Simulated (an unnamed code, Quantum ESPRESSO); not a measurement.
# GdPd3 (Pm-3m): zone-centre phonons, part 2 of 3

Which modes does GdPd3 (Pm-3m) have at the zone centre?

Quantum ESPRESSO 7.5; DFT PBEsol, scalar-relativistic, plane waves, PseudoDojo norm-conserving, 4f in core pseudopotentials.

So far. Step 2 (A first look): No gap opens on this mesh, so smearing is kept; the start stands at -0.95 GPa. Step 4 (Ground state): The cell stands at 0.012 GPa, close enough for phonons. The relaxed cell has a = 4.065 Å (conventional setting).

The database entry behind the starting cell differs from later determinations by our own check (about 0.3 % short), so it need not match the best structure at ambient conditions.

In doubt: a PseudoDojo file used here is known to give poor structures and forces, which bears on pressures, cells, forces and phonons.

### 5. Zone-centre response

At q = 0 one unit cell holds all displacements; symmetry groups them into irreducible representations that are solved one by one. With smeared occupations no response to a homogeneous field can be asked.

The input, ph.in:

```
phonons
&INPUTPH
  prefix       = 'x'
  outdir       = './tmp'
  fildyn       = 'g.dyn'
  tr2_ph       = 1.0d-18
  alpha_mix(1) = 0.4
  nmix_ph      = 8
/
0.000000000000 0.000000000000 0.000000000000
```

Started as:

```console
> OMP_NUM_THREADS=1 mpirun -n 8 ph.x -nk 8 -in ph.in > ph.out
```

Log:

```text
[banners, grids, parts of the stress and lines that vanish by symmetry left out]
[banner, memory and clock lines left out]
Program PHONON v.7.5

     ./tmp/x.save/

     IMPORTANT: XC functional enforced from input :
     Exchange-correlation= PBESOL
                           (   1   4  10   8   0   0   0)
     Any further DFT definition will be discarded
     Please, verify this is what you really want

     G-vector sticks info

     Reading collected, re-writing distributed wavefunctions in ./tmp/

     Number and degeneracy of irreps per q-point
       N         xq(1)         xq(2)         xq(3)   N irreps
       1   0.000000000   0.000000000   0.000000000       4
        3   3   3   3

     Calculation of q =    0.0000000   0.0000000   0.0000000

     phonons

     bravais-lattice index     =            1
     lattice parameter (alat)  =       7.6823  a.u.
     unit-cell volume          =     453.3860 (a.u.)^3
     number of atoms/cell      =            4
     number of atomic types    =            2
     kinetic-energy cut-off    =      82.0000  Ry
     charge density cut-off    =     328.0000  Ry
     convergence threshold     =      1.0E-18
     beta                      =       0.4000
     number of iterations used =            8
     Exchange-correlation= PBESOL
                           (   1   4  10   8   0   0   0)

     celldm(1)=    7.68227  celldm(2)=    0.00000  celldm(3)=    0.00000
     celldm(4)=    0.00000  celldm(5)=    0.00000  celldm(6)=    0.00000

     crystal axes: (cart. coord. in units of alat)
               a(1) = (  1.0000  0.0000  0.0000 )
               a(2) = (  0.0000  1.0000  0.0000 )
               a(3) = (  0.0000  0.0000  1.0000 )

     reciprocal axes: (cart. coord. in units 2 pi/alat)
               b(1) = (  1.0000  0.0000  0.0000 )
               b(2) = (  0.0000  1.0000  0.0000 )
               b(3) = (  0.0000  0.0000  1.0000 )

     Atoms inside the unit cell:

     Cartesian axes

     site n.  atom      mass           positions (alat units)
        1  Gd    157.2500   tau(    1) = (    0.00000    0.00000    0.00000  )
        2  Pd    106.4200   tau(    2) = (    0.00000    0.50000    0.50000  )
        3  Pd    106.4200   tau(    3) = (    0.50000    0.00000    0.50000  )
        4  Pd    106.4200   tau(    4) = (    0.50000    0.50000    0.00000  )

     Computing dynamical matrix for
                    q = (   0.0000000   0.0000000   0.0000000 )

     49 Sym.Ops. (with q -> -q+G )

     G cutoff =  490.3349  (  45553 G-vectors)     FFT grid: ( 45, 45, 45)

     number of k points=    35  Marzari-Vanderbilt smearing, width (Ry)=  0.0200
                       cart. coord. in units 2pi/alat
        k(    1) = (   0.0000000   0.0000000   0.0000000), wk =   0.0039062
        k(    2) = (   0.0000000   0.0000000   0.1250000), wk =   0.0234375
        k(    3) = (   0.0000000   0.0000000   0.2500000), wk =   0.0234375
        [... further k-points left out ...]

     PseudoPot. # 1 for Gd read from file:
     ./pseudo/Gd.upf
     Pseudo is Norm-conserving + core correction, Zval = 11.0
     Using radial grid of 1776 points,  7 beta functions with:
                l(1) =   0
                l(2) =   0
                l(3) =   1
                l(4) =   1
                l(5) =   2
                l(6) =   2
                l(7) =   3

     PseudoPot. # 2 for Pd read from file:
     ./pseudo/Pd.upf
     Pseudo is Norm-conserving + core correction, Zval = 18.0
     Using radial grid of 1238 points,  6 beta functions with:
                l(1) =   0
                l(2) =   0
                l(3) =   1
                l(4) =   1
                l(5) =   2
                l(6) =   2

     Mode symmetry, O_h (m-3m)  point group:

     Atomic displacements:
     There are    4 irreducible representations

     Representation     1      3 modes -  To be done

     Representation     2      3 modes -  To be done

     Representation     3      3 modes -  To be done

     Representation     4      3 modes -  To be done

     Alpha used in Ewald sum =   2.8000

     Representation #   1 modes #   1   2   3

     Self-consistent Calculation
      iter #   1   av.it.:  12.4
      thresh= 1.000E-02 alpha_mix =  0.400 |ddv_scf|^2 =  1.239E-05
      iter #   2   av.it.:  18.8
      thresh= 3.520E-04 alpha_mix =  0.400 |ddv_scf|^2 =  4.781E-07
      iter #   3   av.it.:  18.2
      thresh= 6.914E-05 alpha_mix =  0.400 |ddv_scf|^2 =  1.395E-08
      iter #   4   av.it.:  19.3
      thresh= 1.181E-05 alpha_mix =  0.400 |ddv_scf|^2 =  4.213E-10
      iter #   5   av.it.:  20.4
      thresh= 2.053E-06 alpha_mix =  0.400 |ddv_scf|^2 =  3.781E-12
      iter #   6   av.it.:  19.5
      thresh= 1.945E-07 alpha_mix =  0.400 |ddv_scf|^2 =  5.842E-13
      iter #   7   av.it.:  20.6
      thresh= 7.643E-08 alpha_mix =  0.400 |ddv_scf|^2 =  1.632E-14
      iter #   8   av.it.:  20.8
      thresh= 1.277E-08 alpha_mix =  0.400 |ddv_scf|^2 =  1.477E-16
      iter #   9   av.it.:  19.6
      thresh= 1.215E-09 alpha_mix =  0.400 |ddv_scf|^2 =  2.012E-17
      iter #  10   av.it.:  20.3
      thresh= 4.486E-10 alpha_mix =  0.400 |ddv_scf|^2 =  6.814E-19

     End of self-consistent calculation

     Convergence has been achieved

     Representation #   2 modes #   4   5   6

     Self-consistent Calculation
      iter #   1   av.it.:  11.2
      thresh= 1.000E-02 alpha_mix =  0.400 |ddv_scf|^2 =  4.322E-06
      iter #   2   av.it.:  18.3
      thresh= 2.079E-04 alpha_mix =  0.400 |ddv_scf|^2 =  2.058E-07
      iter #   3   av.it.:  18.6
      thresh= 4.537E-05 alpha_mix =  0.400 |ddv_scf|^2 =  1.321E-08
      iter #   4   av.it.:  18.4
      thresh= 1.149E-05 alpha_mix =  0.400 |ddv_scf|^2 =  5.636E-10
[...]
End of self-consistent calculation

     Convergence has been achieved

     Representation #   3 modes #   7   8   9

     Self-consistent Calculation
[...]
End of self-consistent calculation

     Convergence has been achieved

     Representation #   4 modes #  10  11  12

     Self-consistent Calculation
[...]
iter #   3   av.it.:  19.6
      thresh= 3.404E-05 alpha_mix =  0.400 |ddv_scf|^2 =  1.870E-09
      iter #   4   av.it.:  20.4
      thresh= 4.325E-06 alpha_mix =  0.400 |ddv_scf|^2 =  4.617E-12
      iter #   5   av.it.:  19.3
      thresh= 2.149E-07 alpha_mix =  0.400 |ddv_scf|^2 =  1.059E-12
      iter #   6   av.it.:  20.0
      thresh= 1.029E-07 alpha_mix =  0.400 |ddv_scf|^2 =  1.363E-14
      iter #   7   av.it.:  21.6
      thresh= 1.167E-08 alpha_mix =  0.400 |ddv_scf|^2 =  1.582E-16
      iter #   8   av.it.:  18.7
      thresh= 1.258E-09 alpha_mix =  0.400 |ddv_scf|^2 =  2.765E-17
      iter #   9   av.it.:  19.9
      thresh= 5.258E-10 alpha_mix =  0.400 |ddv_scf|^2 =  1.093E-19

     End of self-consistent calculation

     Convergence has been achieved

     Number of q in the star =    1
     List of q in the star:
          1   0.000000000   0.000000000   0.000000000

     Diagonalizing the dynamical matrix

     q = (    0.000000000   0.000000000   0.000000000 )

 **************************************************************************
     freq (    1) =      -0.084075 [THz] =      -2.804454 [cm-1]
     freq (    2) =      -0.084075 [THz] =      -2.804454 [cm-1]
     freq (    3) =      -0.084075 [THz] =      -2.804454 [cm-1]
     freq (    4) =       3.410187 [THz] =     113.751594 [cm-1]
     freq (    5) =       3.410187 [THz] =     113.751594 [cm-1]
     freq (    6) =       3.410187 [THz] =     113.751594 [cm-1]
     freq (    7) =       4.133549 [THz] =     137.880348 [cm-1]
     freq (    8) =       4.133549 [THz] =     137.880348 [cm-1]
     freq (    9) =       4.133549 [THz] =     137.880348 [cm-1]
     freq (   10) =       5.277585 [THz] =     176.041282 [cm-1]
     freq (   11) =       5.277585 [THz] =     176.041282 [cm-1]
     freq (   12) =       5.277585 [THz] =     176.041282 [cm-1]
 **************************************************************************

     Mode symmetry, O_h (m-3m)  point group:

     freq (   1-   3) =         -2.8  [cm-1]   --> T_1u G_15  G_4- I
     freq (   4-   6) =        113.8  [cm-1]   --> T_1u G_15  G_4- I
     freq (   7-   9) =        137.9  [cm-1]   --> T_2u G_25  G_5-
     freq (  10-  12) =        176.0  [cm-1]   --> T_1u G_15  G_4- I
```

Numbers from this step:

| Property | Result |
| --- | --- |
| largest acoustic frequency at the zone centre before the sum rule | -2.8 cm⁻¹ |
| highest optical zone-centre mode (no LO-TO term) | 176.0 cm⁻¹ |
| lowest optical zone-centre mode | 113.8 cm⁻¹ |

The acoustic modes at Γ come out as far as 2.8 cm⁻¹ from zero, where they should vanish, a small numerical error.

### 6. Zone-centre analysis

A rigid shift of the crystal must cost nothing, but grids and finite bases break this; the acoustic sum rule is imposed before the matrix is diagonalised again.

The input, dynmat.in:

```
&INPUT
  fildyn = 'g.dyn'
  asr    = 'simple'
  fileig = 'dynmat.eig'
/
```

Started as:

```console
> dynmat.x -in dynmat.in > dynmat.out
```

Log:

```text
[banner, memory and clock lines left out]
Program DYNMAT v.7.5

     Reading Dynamical Matrix from file g.dyn
     ...Force constants read
     ...epsilon and Z* not read (not found on file)
     A direction for q was not specified:TO-LO splitting will be absent

     Polarizability (A^3 units)
     multiply by 1.000000 for Clausius-Mossotti correction
         0.000000    0.000000    0.000000
         0.000000    0.000000    0.000000
         0.000000    0.000000    0.000000

     IR activities are in (D/A)^2/amu units

# mode   [cm-1]    [THz]      IR
    1     -0.00   -0.0000    0.0000
    2      0.00    0.0000    0.0000
    3      0.00    0.0000    0.0000
    4    113.74    3.4097    0.0000
    5    113.74    3.4097    0.0000
    6    113.74    3.4097    0.0000
    7    137.95    4.1355    0.0000
    8    137.95    4.1355    0.0000
    9    137.95    4.1355    0.0000
   10    176.06    5.2783    0.0000
   11    176.06    5.2783    0.0000
   12    176.06    5.2783    0.0000

[end of the log left out, with the tail of the file of modes that dynmat.x writes under the same name]
```

Numbers from this step:

| Item | Value |
| --- | --- |
| highest optical zone-centre mode (no LO-TO term) | 176.1 cm⁻¹ |
| lowest optical zone-centre mode | 113.7 cm⁻¹ |

Unit eigenvectors of the mass-weighted matrix after the sum rule; no LO-TO term. The modes at Γ (shares of kinetic energy by element, %):

| mode | frequency (cm⁻¹) | symmetry | Gd % | Pd % |
| --- | --- | --- | --- | --- |
| 1 | 0.0 | acoustic | 33 | 67 |
| 2 | 0.0 | acoustic | 33 | 67 |
| 3 | 0.0 | acoustic | 33 | 67 |
| 4 | 113.7 | T1u | 46 | 54 |
| 5 | 113.7 | T1u | 46 | 54 |
| 6 | 113.7 | T1u | 46 | 54 |
| 7 | 138.0 | T2u | 0 | 100 |
| 8 | 138.0 | T2u | 0 | 100 |
| 9 | 138.0 | T2u | 0 | 100 |
| 10 | 176.1 | T1u | 21 | 79 |
| 11 | 176.1 | T1u | 21 | 79 |
| 12 | 176.1 | T1u | 21 | 79 |

Displacements in mode 4 (113.7 cm⁻¹), the largest set to 1:
```
Gd1  0.00  0.03 -0.77
Pd2  0.00  0.00  0.07
Pd3  0.00 -0.04  0.07
Pd4  0.00  0.00  1.00
```

Displacements in mode 8 (138.0 cm⁻¹), the largest set to 1:
```
Gd1  0.00  0.00  0.00
Pd2  0.00  0.58  1.00
Pd3  0.15  0.00 -1.00
Pd4 -0.15 -0.58  0.00
```

The rule moves no optical mode by more than 0.1 cm⁻¹.

### 7. Sum rules set otherwise: a sum rule for molecules or wires on a crystal

This rule also removes rotations, which suits wires and not a crystal; it is tried to see the harm.

The input, dynmat.in:

```
&INPUT
  fildyn = 'g.dyn'
  asr    = 'one-dim'
  fileig = 'dynmat.eig'
/
```

Started as:

```console
> dynmat.x -in dynmat.in > dynmat.out
```

Log:

```text
[banner, memory and clock lines left out]
Program DYNMAT v.7.5

     Reading Dynamical Matrix from file g.dyn
     ...Force constants read
     ...epsilon and Z* not read (not found on file)
asr rotation axis in 1D system=    3
     Acoustic Sum Rule: || Z*(ASR) - Z*(orig)|| =    0.000000E+00
     Acoustic Sum Rule: ||dyn(ASR) - dyn(orig)||=    1.428328E-01
     A direction for q was not specified:TO-LO splitting will be absent

     Polarizability (A^3 units)
     multiply by 1.000000 for Clausius-Mossotti correction
         0.000000    0.000000    0.000000
         0.000000    0.000000    0.000000
         0.000000    0.000000    0.000000

     IR activities are in (D/A)^2/amu units

# mode   [cm-1]    [THz]      IR
    1     -0.00   -0.0000    0.0000
    2      0.00    0.0000    0.0000
    3      0.00    0.0000    0.0000
    4      0.00    0.0000    0.0000
    5    113.74    3.4098    0.0000
    6    113.74    3.4098    0.0000
    7    125.83    3.7723    0.0000
    8    137.88    4.1335    0.0000
    9    137.88    4.1335    0.0000
   10    176.05    5.2777    0.0000
   11    176.05    5.2777    0.0000
   12    176.60    5.2943    0.0000

[end of the log left out, with the tail of the file of modes that dynmat.x writes under the same name]
```

The run ended normally, but on settings that are not sound.

The fault: a sum rule for molecules or wires on a crystal; 1 optical mode is projected out to zero frequency, as if it were a rotation.

For a crystal the rule has to be 'simple' or 'crystal'.

Zone-centre frequencies as printed; negative means imaginary. Modes:

| mode | frequency (cm⁻¹) |
| --- | --- |
| 1 | 0 |
| 2 | 0 |
| 3 | 0 |
| 4 | 0 |
| 5 | 113.7 |
| 6 | 113.7 |
| 7 | 125.8 |
| 8 | 137.9 |
| 9 | 137.9 |
| 10 | 176.1 |
| 11 | 176.1 |
| 12 | 176.6 |

[end of part 2 of 3]

[Host names and launcher messages were left out of these logs when they were recorded.]

[Logs are printed without paths, hosts, clocks, repeated set-up lines and the standing remarks that a program may print on its own settings, such as how far it seeks lower states.]

[Hosts, paths, dates, database ids (printed as entryN), source tags and the programs' standing remarks are cut or masked in the printed files.]
